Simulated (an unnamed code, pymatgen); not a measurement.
**From a powder pattern to the unit cell**

A single-phase powder gives the lines below with neutrons of λ = 1.1545 Å. Its formula is LiNb3. Its calculated density is 6.94 g/cm³.

The pattern is calculated, not measured: kinematic powder neutron diffraction, constant wavelength, bound coherent scattering lengths of natural elements, Lorentz factor 1/(sin² θ cos θ), nuclear scattering alone (pymatgen; isotropic B of 0.96 Å² (Nb) and 1.88 Å² (Li)). Listed are lines of intensity 1 or more between 0° and 80°.

```csv
2θ (°),I
16.236,49.8
23.040,48.6
28.315,100.0
32.810,55.4
36.814,36.2
40.474,29.5
47.083,52.2
50.130,23.0
53.046,16.2
55.855,72.8
58.574,21.9
61.215,11.7
63.792,21.3
68.785,11.7
71.217,16.5
73.614,11.5
75.982,38.2
78.326,35.9
```

Find the lattice, the cell and the symmetry.

Take 1/d² = (2 sin θ/λ)² for each line. The values are whole multiples N of one number, 0.059845 Å⁻², so the metric is cubic with N = h² + k² + l².

```
2θ (°)  1/d² (Å⁻²)   N       hkl  a = d√N (Å)
16.236     0.05984   1       100       4.0878
23.040     0.11969   2       110       4.0877
28.315     0.17953   3       111       4.0878
32.810     0.23938   4       200       4.0878
36.814     0.29923   5       210       4.0878
40.474     0.35907   6       211       4.0877
47.083     0.47876   8       220       4.0878
50.130     0.53862   9  221, 300       4.0877
53.046     0.59845  10       310       4.0878
55.855     0.65829  11       311       4.0878
58.574     0.71815  12       222       4.0877
61.215     0.77798  13       320       4.0878
63.792     0.83784  14       321       4.0877
68.785     0.95753  16       400       4.0877
71.217     1.01738  17  410, 322       4.0877
73.614     1.07721  18  411, 330       4.0878
75.982     1.13705  19       331       4.0878
78.326     1.19690  20       420       4.0878
```

Cell: a = 4.0878 Å; volume 68.3 Å³.

In the true structure no condition holds for general hkl: the lattice is primitive. The space group sets no further condition on zones or rows. Absences alone leave P23, Pm-3, P432, P-43m and Pm-3m; intensities must choose among them.

Z = ρV/(1.6605 M) = 6.94 × 68.3/(1.6605 × 285.66) = 1.00, so Z = 1.

The structure behind the pattern is LiNb3 in Pm-3m (no. 221):

```csv
site,atom,x,y,z
3c,Nb,0,1/2,1/2
1a,Li,0,0,0
```

The structure is made up (other elements in a known structure type) and was relaxed with DFT (PBE) in that symmetry; it need not be stable.

What the underlying runs cost (LiNb3), all on 4 threads of Arm Neoverse V2, shared host:

| program | run | level | atoms | k-mesh | cutoff | wall time |
| --- | --- | --- | --- | --- | --- | --- |
| pymatgen | neutron powder pattern | – | – | – | – | 1.2 s |
| unnamed code | cell relaxation | PBE | 4 | 6×6×6 | 420 eV | 2.5 s |

[Logs are printed without paths, hosts, clocks, repeated set-up lines and the standing remarks that a program may print on its own settings, such as how far it seeks lower states.]

[A formula made up here can match a known compound.]
